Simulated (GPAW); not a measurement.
# Work function of Cl-GeGe-Cl chair monolayer at several levels

How far do functional and basis move the work function of Cl-GeGe-Cl chair monolayer?

Calculated with GPAW 26.7.0; GPAW, PAW setups; layer in a repeated cell with vacuum, relaxation of atoms and in-plane cell, in the first sound run; inputs show where later runs differ.

Most raw output is cut from this account.

**1. The starting structure**

The cell holds 4 atoms: 2 Cl and 2 Ge. Cell: a = 3.960 Å, b = 3.960 Å, c = 21.240 Å, α = 90.0°, β = 90.0°, γ = 120.0°. Vacuum lies along c.

**2. Relaxation**

The atoms are relaxed first, since the surface dipole, and with it the work function, follows the positions of the outer layers.

run.py

```python
import json
import numpy as np
from ase import Atoms
from ase.filters import FrechetCellFilter
from ase.optimize import BFGS
from gpaw import GPAW, PW

slab = Atoms(
    ['Cl', 'Ge', 'Ge', 'Cl'],
    positions=[
        [1.98000, 1.14315, 8.00000],
        [1.98000, 1.14315, 10.22000],
        [-0.00000, 2.28631, 11.02000],
        [-0.00000, 2.28631, 13.24000]],
    cell=[[3.96, 0.0, 0.0], [-1.98, 3.42946, 0.0], [0.0, 0.0, 21.24]],
    pbc=[True, True, True])

slab.calc = GPAW(mode=PW(600), xc='PBE', kpts={'size': (9, 9, 1), 'gamma': True},
                 occupations={'name': 'fermi-dirac', 'width': 0.05}, nbands='200%',
                 convergence={'density': 1e-05}, maxiter=200,
                 symmetry={'tolerance': 1e-3}, txt='slab.txt')
result = {}
# The in-plane cell is free; stress needs a cell that repeats along all three vectors
path = []
opt = BFGS(FrechetCellFilter(slab, mask=[1, 1, 0, 0, 0, 1]), maxstep=0.2)
opt.attach(lambda: path.append((slab.get_potential_energy(), slab.positions.tolist(), slab.get_forces().tolist())))
result['relaxed'] = bool(opt.run(fmax=0.02, steps=45))
result['path'] = path
result['cell'] = slab.cell.tolist()
print('in-plane lattice', slab.cell.cellpar().round(4)[[0, 1, 5]])
energy = slab.get_potential_energy()
fermi = slab.calc.get_fermi_level()
v = slab.calc.get_electrostatic_potential().mean((0, 1)) - fermi
n = slab.calc.get_pseudo_density().mean((0, 1))
L = slab.cell[2, 2]
z = np.arange(len(v)) * L / len(v)
low, high = slab.positions[:, 2].min(), slab.positions[:, 2].max()
below, above = np.interp([low - 5.8, high + 5.8], z, v)
slopes = [np.interp(x, z, np.gradient(v, z)) for x in (low - 5.8, high + 5.8)]
eps = np.array([[slab.calc.get_eigenvalues(k, s) for k in range(len(slab.calc.get_ibz_k_points()))]
                for s in range(slab.calc.get_number_of_spins())]) - fermi
top, bottom = eps[eps < 0].max(), eps[eps > 0].min()
dipole = slab.get_dipole_moment()[2]
print(f'energy {energy:.4f} eV, Fermi level {fermi:.4f} eV, dipole {dipole:.5f} e A')
print(f'potential 5.8 A off the faces, from the Fermi level: lower {below:.4f} eV, upper {above:.4f} eV')
print(f'slope of the potential there: lower {slopes[0]:.5f}, upper {slopes[1]:.5f} eV/A')
print(f'nearest levels on the mesh: {top:.4f} and {bottom:.4f} eV')
print('magnetic moment', round(slab.get_magnetic_moment(), 3))
result.update(energy=energy, fermi=fermi, dipole=dipole, below=below, above=above, slopes=slopes, edges=[top, bottom],
              z=z.tolist(), v=v.tolist(), n=n.tolist(), positions=slab.positions.tolist(),
              forces=slab.get_forces(apply_constraint=False).tolist(), moments=slab.get_magnetic_moments().tolist())
json.dump(result, open('result.json', 'w'))
```

The run is started by

```sh
> OMP_NUM_THREADS=1 OPENBLAS_NUM_THREADS=1 python run.py
```

Run time: 4 min. Hardware: 1 thread of Intel Xeon Platinum 8488C (Sapphire Rapids), shared host; peak memory 0.41 GiB.

This step gave:

```
dipole along the normal                    : 0.001339 e·Å
levels nearest the Fermi level on the mesh : -0.02460, 1.183 eV from the Fermi level
```

Electrostatic potential energy of an electron (without an applied field's), less the Fermi level, planar mean against z:

```csv
z (Å),"electrostatic potential energy of an electron (without an applied field's), less the Fermi level, planar mean (eV)"
0.0,6.23
0.5,6.23
1.0,6.23
1.5,6.23
2.0,6.23
2.5,6.23
3.0,6.23
3.5,6.23
4.0,6.23
4.5,6.23
5.0,6.23
5.5,6.23
6.0,6.21
6.5,6.13
7.0,5.62
7.5,2.66
8.0,-6.22
8.5,-0.705
9.0,3.14
9.5,0.590
10.0,-7.48
10.5,-12.9
11.0,-11.6
11.5,-2.52
12.0,2.53
12.5,2.22
13.0,-5.63
13.5,-1.29
14.0,4.78
14.5,5.99
15.0,6.19
15.5,6.23
16.0,6.23
16.5,6.23
17.0,6.23
17.5,6.23
18.0,6.23
18.5,6.23
19.0,6.23
19.5,6.23
20.0,6.23
20.5,6.23
21.0,6.23
```

The pseudo valence density, planar mean oscillates, so the rows of the table below give means over windows of 0.5 Å about each position, cut where the curve ends. Its maxima inside the range that stand out by 2 % of the span (Å: e/Å³): 7.79: 0.302, 8.32: 0.306, 9.91: 0.194, 10.62: 0.305, 11.33: 0.194, 12.92: 0.306, 13.45: 0.302. Its minima: 8.14: 0.290, 9.20: 0.106, 10.27: 0.131, 10.97: 0.131, 12.04: 0.106, 13.10: 0.290.

Table of pseudo valence density, planar mean by z; means over each step:

```csv
z (Å),"pseudo valence density, planar mean (e/Å³)"
4.5,7.8e-6
5.0,4.5e-5
5.5,2.6e-4
6.0,0.00149
6.5,0.00872
7.0,0.0497
7.5,0.200
8.0,0.296
8.5,0.265
9.0,0.140
9.5,0.132
10.0,0.166
10.5,0.232
11.0,0.172
11.5,0.164
12.0,0.116
12.5,0.202
13.0,0.296
13.5,0.269
14.0,0.108
14.5,0.0211
15.0,0.00351
15.5,5.8e-4
16.0,9.8e-5
16.5,1.8e-5
```

The relaxation lowered the energy of the cell by 0.218 eV (energies extrapolated to zero smearing; the optimiser's log prints free energies). The largest force left on a free atom is 0.015 eV/Å.

**3. Plane waves, PBE**

With the geometry fixed, the planar mean of the potential gives the vacuum level on each side.

This step: GPAW, PAW setups; slab in vacuum (GPAW 26.7.0).

The cell differs from the one that the last finished run ended in (c 21.240 → 21.061 Å).

run.py, as its differences from that of step 2:

```diff
@@ -3,4 +3,2 @@
 from ase import Atoms
-from ase.filters import FrechetCellFilter
-from ase.optimize import BFGS
 from gpaw import GPAW, PW
@@ -10,22 +8,15 @@
     positions=[
-        [1.98000, 1.14315, 8.00000],
-        [1.98000, 1.14315, 10.22000],
-        [-0.00000, 2.28631, 11.02000],
-        [-0.00000, 2.28631, 13.24000]],
-    cell=[[3.96, 0.0, 0.0], [-1.98, 3.42946, 0.0], [0.0, 0.0, 21.24]],
-    pbc=[True, True, True])
+        [2.11346, 1.22020, 8.00000],
+        [2.11346, 1.22020, 10.19066],
+        [0.00000, 2.44041, 10.87006],
+        [0.00000, 2.44041, 13.06072]],
+    cell=[[4.22691, -0.0, 0.0], [-2.11346, 3.66061, 0.0], [0.0, 0.0, 21.0607]],
+    pbc=[True, True, False])
 
-slab.calc = GPAW(mode=PW(600), xc='PBE', kpts={'size': (9, 9, 1), 'gamma': True},
+slab.calc = GPAW(mode=PW(400), xc='PBE', kpts={'size': (9, 9, 1), 'gamma': True},
                  occupations={'name': 'fermi-dirac', 'width': 0.05}, nbands='200%',
                  convergence={'density': 1e-05}, maxiter=200,
+                 poissonsolver={'dipolelayer': 'xy'},
                  symmetry={'tolerance': 1e-3}, txt='slab.txt')
 result = {}
-# The in-plane cell is free; stress needs a cell that repeats along all three vectors
-path = []
-opt = BFGS(FrechetCellFilter(slab, mask=[1, 1, 0, 0, 0, 1]), maxstep=0.2)
-opt.attach(lambda: path.append((slab.get_potential_energy(), slab.positions.tolist(), slab.get_forces().tolist())))
-result['relaxed'] = bool(opt.run(fmax=0.02, steps=45))
-result['path'] = path
-result['cell'] = slab.cell.tolist()
-print('in-plane lattice', slab.cell.cellpar().round(4)[[0, 1, 5]])
 energy = slab.get_potential_energy()
```

Elapsed: 17 s, on 1 thread; peak memory 0.22 GiB.

This step gave:

| Quantity | Value |
| --- | --- |
| dipole along the normal | 0.001612 e·Å |
| levels nearest the Fermi level on the mesh | -0.02465, 1.183 eV from the Fermi level |
| upper work function | 6.232 eV |
| lower work function | 6.236 eV |

Table of electrostatic potential energy of an electron (without an applied field's), less the Fermi level, planar mean by z:

```
z (Å)  electrostatic potential energy of an electron (without an applied field's), less the Fermi level, planar mean (eV)
    0                                                                                                                6.23
    1                                                                                                                6.24
    2                                                                                                                6.24
    3                                                                                                                6.24
    4                                                                                                                6.24
    5                                                                                                                6.23
    6                                                                                                                6.21
    7                                                                                                                5.38
    8                                                                                                               -6.72
    9                                                                                                                3.04
   10                                                                                                               -9.25
   11                                                                                                               -10.3
   12                                                                                                                2.88
   13                                                                                                               -6.71
   14                                                                                                                5.17
   15                                                                                                                6.20
   16                                                                                                                6.23
   17                                                                                                                6.23
   18                                                                                                                6.23
   19                                                                                                                6.23
   20                                                                                                                6.23
```

The pseudo valence density, planar mean oscillates, so the rows of the table below give means over windows of 0.5 Å about each position, cut where the curve ends. Its maxima inside the range that stand out by 2 % of the span (Å: e/Å³): 7.74: 0.306, 8.17: 0.302, 9.89: 0.184, 10.53: 0.305, 11.18: 0.184, 12.89: 0.302, 13.32: 0.306. Its minima: 7.95: 0.290, 9.24: 0.105, 10.10: 0.126, 10.96: 0.126, 11.82: 0.105, 13.11: 0.290.

The pseudo valence density, planar mean by z; means over each step:

```csv
z (Å),"pseudo valence density, planar mean (e/Å³)"
4.5,1.1e-5
5.0,6.4e-5
5.5,3.5e-4
6.0,0.00204
6.5,0.0129
7.0,0.0696
7.5,0.227
8.0,0.297
8.5,0.244
9.0,0.128
9.5,0.146
10.0,0.165
10.5,0.241
11.0,0.163
11.5,0.153
12.0,0.120
12.5,0.230
13.0,0.296
13.5,0.249
14.0,0.0811
14.5,0.0156
15.0,0.00268
15.5,4.2e-4
16.0,7.6e-5
16.5,1.4e-5
```

The potential is flat to 1.5e-4 eV/Å where it is read, so the vacuum is wide enough.

**4. Self-consistent run: xc = "LDA"**

The same geometry under LDA, to see how far the functional moves the levels against the vacuum.

run.py, as its differences from that of step 3:

```diff
@@ -15,3 +15,3 @@
 
-slab.calc = GPAW(mode=PW(400), xc='PBE', kpts={'size': (9, 9, 1), 'gamma': True},
+slab.calc = GPAW(mode=PW(400), xc='LDA', kpts={'size': (9, 9, 1), 'gamma': True},
                  occupations={'name': 'fermi-dirac', 'width': 0.05}, nbands='200%',
```

Elapsed: 17 s, on 1 thread; peak memory 0.21 GiB.

Numbers from this step:

```yaml
dipole_along_the_normal: 0.001629 e·Å
levels_nearest_the_fermi_level_on_the_mesh: -0.01818, 1.086 eV from the Fermi level
upper_work_function: 6.397 eV
lower_work_function: 6.401 eV
```

Electrostatic potential energy of an electron (without an applied field's), less the Fermi level, planar mean against z:

```
z (Å)  electrostatic potential energy of an electron (without an applied field's), less the Fermi level, planar mean (eV)
  0.0                                                                                                                6.40
  0.5                                                                                                                6.40
  1.0                                                                                                                6.40
  1.5                                                                                                                6.40
  2.0                                                                                                                6.40
  2.5                                                                                                                6.40
  3.0                                                                                                                6.40
  3.5                                                                                                                6.40
  4.0                                                                                                                6.40
  4.5                                                                                                                6.40
  5.0                                                                                                                6.40
  5.5                                                                                                                6.40
  6.0                                                                                                                6.38
  6.5                                                                                                                6.26
  7.0                                                                                                                5.54
  7.5                                                                                                                1.59
  8.0                                                                                                               -6.55
  8.5                                                                                                               0.877
  9.0                                                                                                                3.33
  9.5                                                                                                             -0.0866
 10.0                                                                                                               -8.94
 10.5                                                                                                               -12.6
 11.0                                                                                                               -9.98
 11.5                                                                                                              -0.841
 12.0                                                                                                                3.17
 12.5                                                                                                                1.59
 13.0                                                                                                               -6.53
 13.5                                                                                                               0.568
 14.0                                                                                                                5.32
 14.5                                                                                                                6.22
 15.0                                                                                                                6.37
 15.5                                                                                                                6.39
 16.0                                                                                                                6.40
 16.5                                                                                                                6.40
 17.0                                                                                                                6.40
 17.5                                                                                                                6.40
 18.0                                                                                                                6.40
 18.5                                                                                                                6.40
 19.0                                                                                                                6.40
 19.5                                                                                                                6.40
 20.0                                                                                                                6.40
 20.5                                                                                                                6.40
```

The pseudo valence density, planar mean oscillates, so the rows of the table below give means over windows of 1 Å about each position, cut where the curve ends. Its maxima inside the range that stand out by 2 % of the span (Å: e/Å³): 7.7: 0.305, 8.2: 0.302, 9.7: 0.185, 10.5: 0.306, 11.4: 0.185, 12.9: 0.302, 13.3: 0.305. Its minima: 8.0: 0.289, 9.2: 0.107, 10.1: 0.125, 11.0: 0.125, 11.8: 0.107, 13.1: 0.289.

Table of pseudo valence density, planar mean by z; means over each step:

z (Å), pseudo valence density, planar mean (e/Å³) and a bar:
```
        4      0.000 
        5      0.000 
        6      0.003 
        7      0.085 #########
        8      0.285 ##############################
        9      0.149 ################
       10      0.182 ###################
       11      0.187 ####################
       12      0.143 ###############
       13      0.285 ##############################
       14      0.099 ##########
       15      0.004 
       16      0.000 
       17      0.000
```

Force by atom:

```
atom  x (eV/Å)  y (eV/Å)  z (eV/Å)   size
 Cl1     0.000     0.000     0.502  0.502
 Ge2     0.000     0.000    -0.120  0.120
 Ge3     0.000     0.000     0.120  0.120
 Cl4     0.000     0.000    -0.502  0.502
```

The upper face's work function is 6.397 eV, against 6.232 eV in the first plane-wave PBE run at this geometry.

**5. OptPBE vdW: xc = "optPBE-vdW"**

The same geometry under optPBE-vdW, to see how far the functional moves the levels against the vacuum (the van der Waals functionals take revPBE setups).

run.py, as its differences from that of step 4:

```diff
@@ -15,3 +15,3 @@
 
-slab.calc = GPAW(mode=PW(400), xc='LDA', kpts={'size': (9, 9, 1), 'gamma': True},
+slab.calc = GPAW(mode=PW(400), xc='optPBE-vdW', kpts={'size': (9, 9, 1), 'gamma': True},
                  occupations={'name': 'fermi-dirac', 'width': 0.05}, nbands='200%',
```

Run time: 30 s. Hardware: 1 thread; peak memory 0.42 GiB.

This step gave:

* dipole along the normal: 0.001608 e·Å
* levels nearest the Fermi level on the mesh: -0.02151, 1.169 eV from the Fermi level
* upper work function: 6.436 eV
* lower work function: 6.440 eV

Electrostatic potential energy of an electron (without an applied field's), less the Fermi level, planar mean against z:

| z (Å) | electrostatic potential energy of an electron (without an applied field's), less the Fermi level, planar mean (eV) |
| --- | --- |
| 0 | 6.44 |
| 1 | 6.44 |
| 2 | 6.44 |
| 3 | 6.44 |
| 4 | 6.44 |
| 5 | 6.44 |
| 6 | 6.41 |
| 7 | 5.55 |
| 8 | -6.60 |
| 9 | 3.07 |
| 10 | -9.22 |
| 11 | -10.3 |
| 12 | 2.91 |
| 13 | -6.59 |
| 14 | 5.33 |
| 15 | 6.40 |
| 16 | 6.43 |
| 17 | 6.44 |
| 18 | 6.44 |
| 19 | 6.44 |
| 20 | 6.44 |

The upper face's work function is 6.436 eV, against 6.232 eV in the first plane-wave PBE run at this geometry.

**6. Self-consistent run: xc = "RPBE"**

The same geometry under RPBE, to see how far the functional moves the levels against the vacuum.

run.py, as its differences from that of step 5:

```diff
@@ -15,3 +15,3 @@
 
-slab.calc = GPAW(mode=PW(400), xc='optPBE-vdW', kpts={'size': (9, 9, 1), 'gamma': True},
+slab.calc = GPAW(mode=PW(400), xc='RPBE', kpts={'size': (9, 9, 1), 'gamma': True},
                  occupations={'name': 'fermi-dirac', 'width': 0.05}, nbands='200%',
```

Wall time 18 s (1 thread); peak memory 0.22 GiB.

Numbers from this step:

```
dipole along the normal                    : 0.001606 e·Å
levels nearest the Fermi level on the mesh : -0.04121, 1.222 eV from the Fermi level
upper work function                        : 6.174 eV
lower work function                        : 6.177 eV
```

The upper face's work function is 6.174 eV, against 6.232 eV in the first plane-wave PBE run at this geometry.

[end of part 1 of 2]

[Logs are printed without paths, hosts, clocks, repeated set-up lines and the standing remarks that a program may print on its own settings, such as how far it seeks lower states.]

[Hosts, paths, dates, database ids (printed as entryN), source tags and the programs' standing remarks are cut or masked in the printed files.]
